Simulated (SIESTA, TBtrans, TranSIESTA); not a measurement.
# Transport through 5 layers of W in Fe(100), on the host's in-plane sites, part 2 of 4

Aim: the magnetoresistance of 5 layers of W in Fe(100), on the host's in-plane sites. The current runs along the third cell vector; the first and last atoms are layers of the leads.

SIESTA 5.4.2, TranSIESTA 5.4.2 and TBtrans 5.4.2; LDA, numerical atomic orbitals (SZP), PseudoDojo norm-conserving files converted to PSML; Green functions with half-infinite leads (the session's first sound run).

So far. Step 2 (One principal layer of the lead): SIESTA lists orbital radii in bohr. The longest on the lead's atoms, 6.52 bohr, is 3.45 Å, so two such orbitals overlap up to 6.90 Å; the nearest atoms of layers two apart are 10.11 Å apart. The projectors of the pseudopotentials let the Hamiltonian reach a little farther than the overlap.

## Step 3: The junction at zero bias, case parallel

This step: LDA, numerical atomic orbitals (SZP), PseudoDojo norm-conserving files converted to PSML; open system by non-equilibrium Green functions (TranSIESTA 5.4.2).

Now the junction itself. A periodic cycle gives a start, then the density is found from Green functions with open boundaries, summed on a complex contour that starts below the deepest valence shell.

The input, DEV.fdf:

```
SystemLabel DEV
NumberOfAtoms 22
NumberOfSpecies 2
%block ChemicalSpeciesLabel
  1 26 Fe
  2 74 W
%endblock ChemicalSpeciesLabel
LatticeConstant 1.0 Ang
%block LatticeVectors
  2.830000 0.000000 0.000000
  0.000000 2.830000 0.000000
  0.000000 0.000000 34.093030
%endblock LatticeVectors
AtomicCoordinatesFormat Ang
%block AtomicCoordinatesAndAtomicSpecies
  0.000000 0.000000 0.707500 1
  1.415000 1.415000 2.122500 1
  0.000000 0.000000 3.537500 1
  1.415000 1.415000 4.952500 1
  0.000000 0.000000 6.367500 1
  1.415000 1.415000 7.782500 1
  0.000000 0.000000 9.197500 1
  1.415000 1.415000 10.612500 1
  0.000000 0.000000 12.323803 2
  1.415000 1.415000 14.331409 2
  0.000000 0.000000 16.339015 2
  1.415000 1.415000 18.346621 2
  0.000000 0.000000 20.354227 2
  1.415000 1.415000 22.065530 1
  0.000000 0.000000 23.480530 1
  1.415000 1.415000 24.895530 1
  0.000000 0.000000 26.310530 1
  1.415000 1.415000 27.725530 1
  0.000000 0.000000 29.140530 1
  1.415000 1.415000 30.555530 1
  0.000000 0.000000 31.970530 1
  1.415000 1.415000 33.385530 1
%endblock AtomicCoordinatesAndAtomicSpecies
%block DM.InitSpin
  1 2.50
  2 2.50
  3 2.50
  4 2.50
  5 2.50
  6 2.50
  7 2.50
  8 2.50
  14 2.50
  15 2.50
  16 2.50
  17 2.50
  18 2.50
  19 2.50
  20 2.50
  21 2.50
  22 2.50
%endblock DM.InitSpin
XC.Functional LDA
XC.Authors PW92
PAO.BasisSize SZP
PAO.EnergyShift 0.01 Ry
PAO.SplitNorm 0.15
Mesh.Cutoff 300 Ry
ElectronicTemperature 300 K
Spin polarized
MaxSCFIterations 200
SCF.MustConverge true
SCF.DM.Tolerance 0.002
SCF.H.Tolerance 0.03 eV
TS.SCF.DM.Tolerance 0.0001
TS.SCF.H.Tolerance 2.205e-04 Ry
SCF.Mixer.Method Pulay
SCF.Mixer.Weight 0.05
SCF.Mixer.History 10
WriteMullikenPop 1
%block kgrid.MonkhorstPack
  10 0 0 0.0
  0 10 0 0.0
  0 0 2 0.0
%endblock kgrid.MonkhorstPack
%block TS.Elecs
  Left
  Right
%endblock TS.Elecs
%block TS.Elec.Left
  HS ELEC.TSHS
  DM-init bulk
  chemical-potential Left
  semi-inf-direction -A3
  electrode-position 1
  bulk true
  Eta 0.0001 eV
  Out-of-core true
  tbt.Out-of-core false
%endblock TS.Elec.Left
%block TS.Elec.Right
  HS ELEC.TSHS
  DM-init bulk
  chemical-potential Right
  semi-inf-direction +A3
  electrode-position end -1
  bulk true
  Eta 0.0001 eV
  Out-of-core true
  tbt.Out-of-core false
%endblock TS.Elec.Right
%block TS.ChemPots
  Left
  Right
%endblock TS.ChemPots
%block TS.ChemPot.Left
  mu V/2
  contour.eq
    begin
      C-Left
      T-Left
    end
%endblock TS.ChemPot.Left
%block TS.Contour.C-Left
  part circle
  from -110.0 eV + V/2 to -10 kT + V/2
  points 40
  method g-legendre
%endblock TS.Contour.C-Left
%block TS.Contour.T-Left
  part tail
  from prev to inf
  points 10
  method g-fermi
%endblock TS.Contour.T-Left
%block TS.ChemPot.Right
  mu -V/2
  contour.eq
    begin
      C-Right
      T-Right
    end
%endblock TS.ChemPot.Right
%block TS.Contour.C-Right
  part circle
  from -110.0 eV - V/2 to -10 kT - V/2
  points 40
  method g-legendre
%endblock TS.Contour.C-Right
%block TS.Contour.T-Right
  part tail
  from prev to inf
  points 10
  method g-fermi
%endblock TS.Contour.T-Right
TS.Elecs.Neglect.Principal true
TS.Contours.Eq.Pole 2.5 eV
%block TS.Contours.nEq
  neq
%endblock TS.Contours.nEq
%block TS.Contour.nEq.neq
  part line
  from -|V|/2 - 5 kT to |V|/2 + 5 kT
  delta 0.02 eV
  method mid-rule
%endblock TS.Contour.nEq.neq
Diag.ParallelOverK true
SaveElectrostaticPotential true
DM.UseSaveDM true
SolutionMethod transiesta
TS.Voltage 0 eV
TS.SCF.dQ.Converge false
TS.Contours.nEq.Eta 0.005 eV
```

Launch:

```
$ OMP_NUM_THREADS=1 mpirun -n 4 siesta DEV.fdf > parallel.scf0.out
```

Log:

```text
[set-up: chosen lines alone; mixer, timer, moment and ruler lines and repeats of a warning are left out throughout]
                           *  WELCOME TO SIESTA  *
reinit: Reading from file DEV.fdf
reinit: System Label: DEV
Semicore shell(s) with  8 electrons included in the valence for Fe
Semicore shell(s) with  8 electrons included in the valence for W
# WARNING: This information might be incomplete!
siesta: System type = bulk
initatomlists: Number of atoms, orbitals, and projectors:     22   286   466
redata: Spin configuration                          = collinear
redata: Mesh Cutoff                                 =   300.0000 Ry
redata: Max. number of SCF Iter                     =      200
Total number of electrons:   342.000000
siesta: k-grid: Number of k-points = 116
Electrode: Left has very few k-points in the semi-infinite direction, at least 20 is recommended.
ts: Voltage                                         =    0.0000 Volts
ts: Electronic temperature                          =  300.000000 K
ts: Solution method                                 =    BTD
ts:           >> Electrodes <<
ts: >> Left
ts:   Semi-infinite direction for electrode         = negative wrt. E3
ts:   Chemical shift                                =    0.000000 eV
ts:   Electronic temperature                        =  300.000000 K
ts:   Bulk H, S in electrode region                 =    T
ts: >> Right
ts:   Semi-infinite direction for electrode         = positive wrt. E3
ts:   Chemical shift                                =    0.000000 eV
ts:   Electronic temperature                        =  300.000000 K
ts:   Bulk H, S in electrode region                 =    T
ts:            >> Residual contour <<
ts:    Number of poles                              =   16
ts:          >> Equilibrium contour <<
 Left principal cell is perfect!
 Right principal cell is perfect!
Attempting to read DM, EDM from TSDE file... Failed...
Attempting to read DM from file... Failed...
transiesta: Initialization run using siesta
InitMesh: MESH = 30 x 30 x 360 = 324000
InitMesh: Mesh cutoff (required, used) =   300.000   308.160 Ry
[...]
iscf     Eharris(eV)        E_KS(eV)     FreeEng(eV)     dDmax    Ef(eV) dHmax(eV)
   scf:    1   -68049.635745   -68193.574937   -68193.620037  0.899752 -2.454541 67.232017
   scf:    2   -55643.219520   -64192.763825   -64192.820635  0.195167 -1.471292**********
   scf:    3   -69230.929346   -68024.843216   -68024.885267  0.124487 -2.642681223.623478
   scf:    4   -68240.438960   -68215.490928   -68215.535149  0.068955 -2.619876 43.148691
   scf:    5   -68206.417700   -68212.046020   -68212.091110  0.014775 -2.685569 58.631780
   scf:    6   -68203.737994   -68209.865567   -68209.910942  0.014460 -2.755599 60.339072
   scf:    7   -68224.083946   -68219.959679   -68220.006591  0.036494 -3.140739 47.034717
   scf:    8   -68215.713748   -68218.970326   -68219.020210  0.037445 -3.793692 62.770474
   scf:    9   -68224.201813   -68231.587457   -68231.634494  0.033213 -4.501980 17.741726
   scf:   10   -68232.858186   -68232.399339   -68232.446365  0.012919 -4.690562 11.196923
   scf:   11   -68232.695619   -68232.578603   -68232.625606  0.002981 -4.690296  8.928722
   scf:   12   -68232.967246   -68232.812594   -68232.859642  0.002758 -4.673965  4.476343
   scf:   13   -68232.992508   -68232.916267   -68232.963975  0.006597 -4.676439  2.540138
   scf:   14   -68232.963825   -68232.941510   -68232.989647  0.002288 -4.657063  2.773547
   scf:   15   -68233.024768   -68232.988411   -68233.037258  0.003566 -4.630102  1.444375
   scf:   16   -68233.014878   -68233.006501   -68233.055946  0.003287 -4.597765  0.458662
   scf:   17   -68233.012389   -68233.010677   -68233.060303  0.001212 -4.607282  0.411970
   scf:   18   -68233.010816   -68233.011545   -68233.061180  0.000377 -4.612058  0.249625
   scf:   19   -68233.012394   -68233.012198   -68233.061861  0.000418 -4.614707  0.240034
   scf:   20   -68233.013792   -68233.013010   -68233.062728  0.000527 -4.618165  0.286181
   scf:   21   -68233.015388   -68233.014212   -68233.064005  0.000744 -4.619355  0.272706
   scf:   22   -68233.014013   -68233.015105   -68233.065067  0.001260 -4.613882  0.471392
   scf:   23   -68233.014569   -68233.016230   -68233.066092  0.000899 -4.619379  0.425048
   scf:   24   -68233.019807   -68233.018138   -68233.068108  0.001159 -4.613338  0.180735
[... further lines left out ...]
ts-q:   149.510    95.533     0.487    95.533     0.470  0.568E-03  0.356E+02
ts-scf:   14   -84692.955313   -84692.957434   -84692.957434  0.000358 -4.607987  0.009011
ts-q:   149.510    95.533     0.487    95.533     0.470  0.304E-03  0.356E+02
ts-scf:   15   -84692.943578   -84692.950563   -84692.950563  0.000225 -4.607987  0.009606
ts-q:   149.510    95.533     0.487    95.533     0.470  0.444E-03  0.356E+02
ts-scf:   16   -84692.964848   -84692.957675   -84692.957675  0.000087 -4.607987  0.007950
ts-q:   149.510    95.533     0.487    95.533     0.470  0.318E-03  0.357E+02
ts-scf:   17   -84692.943039   -84692.950384   -84692.950384  0.000238 -4.607987  0.009999
ts-q:   149.511    95.533     0.486    95.533     0.470  0.157E-03  0.357E+02
ts-scf:   18   -84692.938423   -84692.944431   -84692.944431  0.000563 -4.607987  0.009701
ts-q:   149.511    95.533     0.486    95.533     0.470  0.262E-03  0.357E+02
ts-scf:   19   -84692.954538   -84692.949461   -84692.949461  0.000169 -4.607987  0.006616
ts-q:   149.512    95.533     0.486    95.533     0.470  0.315E-03  0.357E+02
ts-scf:   20   -84692.950303   -84692.949868   -84692.949868  0.000287 -4.607987  0.004691
ts-q:   149.512    95.533     0.485    95.533     0.470  0.212E-03  0.357E+02
ts-scf:   21   -84692.945488   -84692.947694   -84692.947694  0.000471 -4.607987  0.009712
ts-q:   149.513    95.533     0.485    95.533     0.470  0.189E-03  0.357E+02
ts-scf:   22   -84692.950879   -84692.949289   -84692.949289  0.000319 -4.607987  0.005854
ts-q:   149.513    95.533     0.485    95.533     0.470  0.284E-03  0.357E+02
ts-scf:   23   -84692.951860   -84692.950554   -84692.950554  0.000095 -4.607987  0.006551
ts-q:   149.513    95.533     0.484    95.533     0.470  0.218E-03  0.357E+02
ts-scf:   24   -84692.958127   -84692.954349   -84692.954349  0.000418 -4.607987  0.006248
ts-q:   149.513    95.533     0.484    95.533     0.470  0.321E-03  0.357E+02
ts-scf:   25   -84692.958764   -84692.956534   -84692.956534  0.000029 -4.607987  0.001752
SCF Convergence by DM+H criterion
max |DM_out - DM_in|         :     0.0000287282
max |H_out - H_in|      (eV) :     0.0017518443
     Q(TS) - Q(dev)          :     0.0003213172
SCF cycle converged after 25 iterations
[...]
siesta: E_KS(eV) =           -68233.4067
[...]
Max    0.982098    constrained
[...]
Max    0.982098    constrained
[...]
transiesta: Charge distribution, target =    342.00000
Total charge                  [Q]  :    188.84614    153.15418    342.00032
Device                        [D]  :     79.93720     69.57615
Left                          [E1] :    54.09589     41.43710
Left                 / device [C1] :     0.25781      0.22633
Right                         [E2] :    54.09589     41.43710
Right                / device [C2] :     0.23028      0.23957
Other                         [O]  :      0.22907      0.23793
Excess charge                [dQ]  :  3.21317E-04
[...]
siesta: Final energy (eV):
siesta:  Band Struct. =  -12111.410801
siesta:       Kinetic =   29550.732750
siesta:       Hartree =   45431.331109
siesta:         Edftu =       0.000000
siesta:       Eso     =       0.000000
siesta:    Ext. field =       0.000000
siesta:         Exch. =   -9561.446553
siesta:         Corr. =    -826.950337
siesta:     Bulk bias =       0.000000
siesta:   Exch.-corr. =  -10388.396890
siesta:  Ion-electron = -122738.181528
siesta:       Ion-ion =  -10088.892172
siesta:       Ekinion =       0.000000
siesta: D3 dispersion =       0.000000
siesta:         Total =  -68233.406730
ts:         E-dN  =       0.000000
ts:     Band Stru =   -5157.304254
ts:       Kinetic =   10651.587172
ts:      Ion-elec = -120298.585753
ts:         Total =  -84692.956534
siesta:         Fermi =      -4.607987
siesta: Atomic forces (eV/Ang):
siesta:      1    0.000000    0.000000   -0.002166
siesta:      2    0.000000   -0.000000   -0.010402
siesta:      3    0.000000    0.000000   -0.012649
siesta:      4    0.000000   -0.000000   -0.003525
siesta:      5   -0.000000   -0.000000   -0.024380
siesta:      6    0.000000    0.000000    0.025011
siesta:      7   -0.000000    0.000000   -0.020942
siesta:      8   -0.000000    0.000000    0.478609
siesta:      9    0.000000   -0.000000   -0.982098
siesta:     10    0.000000   -0.000000    0.091792
siesta:     11    0.000000   -0.000000   -0.001911
siesta:     12    0.000000   -0.000000   -0.086493
siesta:     13    0.000000   -0.000000    0.975363
siesta:     14   -0.000000    0.000000   -0.515061
siesta:     15    0.000000    0.000000   -0.139310
siesta:     16    0.000000   -0.000000    0.172634
siesta:     17    0.000000   -0.000000    0.009176
siesta:     18   -0.000000    0.000000    0.006783
siesta:     19    0.000000    0.000000    0.017485
siesta:     20    0.000000    0.000000    0.017271
siesta:     21   -0.000000   -0.000000    0.011273
siesta:     22    0.000000    0.000000    0.003037
siesta: ----------------------------------------
siesta:    Tot   -0.000000   -0.000000    0.009493
[...]
WARNING: BASIS_ENTHALPY and BASIS_HARRIS_ENTHALPY files are deprecated. They will be removed in future releases.
[...]
Mulliken Atomic Populations:
Atom #   charge [q] valence [e]      Sz [e]  Species
     1    -0.000000   16.000000    2.108322  Fe
     2    -0.000000   16.000000    2.108322  Fe
     3    -0.000008   16.000008    2.108314  Fe
     4    -0.000130   16.000130    2.108134  Fe
     5    -0.000780   16.000780    2.113088  Fe
     6    -0.007647   16.007647    2.123926  Fe
     7    -0.020584   16.020584    2.436390  Fe
     8     0.057612   15.942388    1.921715  Fe
     9    -0.055914   14.055914   -0.223991  W
    10     0.024309   13.975691    0.006609  W
    11     0.005840   13.994160    0.057989  W
    12     0.024372   13.975628    0.006748  W
    13    -0.055609   14.055609   -0.225117  W
    14     0.058527   15.941473    1.925274  Fe
    15    -0.018850   16.018850    2.359124  Fe
    16    -0.010038   16.010038    2.107401  Fe
    17    -0.001439   16.001439    2.108119  Fe
    18    -0.000016   16.000016    2.108307  Fe
    19     0.000036   15.999964    2.108326  Fe
    20    -0.000001   16.000001    2.108320  Fe
    21     0.000000   16.000000    2.108322  Fe
    22     0.000000   16.000000    2.108322  Fe
-------------------------------------------
 Total    -0.000321               35.691966
[...]
Job completed
Job completed
```

The job ended after 7.5 min (4 MPI ranks of Intel Xeon Platinum 8488C (Sapphire Rapids), shared host; peak memory 1 GiB).

Numbers from this step:

- orbitals: 286
- excess charge of the open region: 3.21e-4 e

Mulliken moment by atom:

```
atom  Mulliken moment (μB)
 Fe1                  2.11
 Fe2                  2.11
 Fe3                  2.11
 Fe4                  2.11
 Fe5                  2.11
 Fe6                  2.12
 Fe7                  2.44
 Fe8                  1.92
  W9                 -0.22
 W10                  0.01
 W11                  0.06
 W12                  0.01
 W13                 -0.23
Fe14                  1.93
Fe15                  2.36
Fe16                  2.11
Fe17                  2.11
Fe18                  2.11
Fe19                  2.11
Fe20                  2.11
Fe21                  2.11
Fe22                  2.11
```

The open region is not held to a fixed charge; it ends 3.2e-4 electron over neutrality, which is small.

(Part 2 of 4 ends here.)

[Logs are printed without paths, hosts, clocks, repeated set-up lines and the standing remarks that a program may print on its own settings, such as how far it seeks lower states.]

[Hosts, paths, dates, database ids (printed as entryN), source tags and the programs' standing remarks are cut or masked in the printed files.]

[The hand estimate by Mott's formula is printed only where it lies within 25 % of the full integral.]
